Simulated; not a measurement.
```
linear Nb chain under tension and compression
1.0
     7.50000    0.00000    0.00000
     0.00000    7.50000    0.00000
     0.00000    0.00000    2.37585
Nb
1
Direct
  0.50000 0.50000 0.00000
# method: DFT RPBE, plane waves, PAW; relaxation of a chain's period (and 1 further level or step)
# program: unnamed code
# settings of one run: cutoff 420 eV, 1×1×27 k-mesh, Fermi-Dirac occupations, smearing width 0.05 eV, collinear spin, starting moments 2 μB
# cost: 11 runs, 4.2 min in all on 4 threads of Arm Neoverse V1, shared host (the runs of this entry)
# notes: The run is spin-polarised, with a total moment of 1.33 μB a cell (absolute 1.33). Values taken over the cell’s volume include its vacuum. No search over magnetic orders was made; another may lie lower. For the perfect chain only parallel moments were started; its antiparallel and spiral orders were not tested. The lead’s cell of one atom keeps the chain straight and evenly spaced; a zigzag or dimerised form may lie lower.
# relaxed cell length: 2.376 Å
# conductance at period × 0.88: 6.00 G₀
# conductance at period × 1.0: 5.50 G₀
# conductance at period × 1.13: 5.00 G₀
# conductance at period × 1.3: 3.17 G₀
# absolute moment at period × 0.88: 0 μB
# absolute moment at period × 1.0: 0.941 μB
# absolute moment at period × 1.3: 4.03 μB
```

[Logs are printed without paths, hosts, clocks, repeated set-up lines and the standing remarks that a program may print on its own settings, such as how far it seeks lower states.]

[Hosts, paths, dates, database ids (printed as entryN), source tags and the programs' standing remarks are cut or masked in the printed files.]
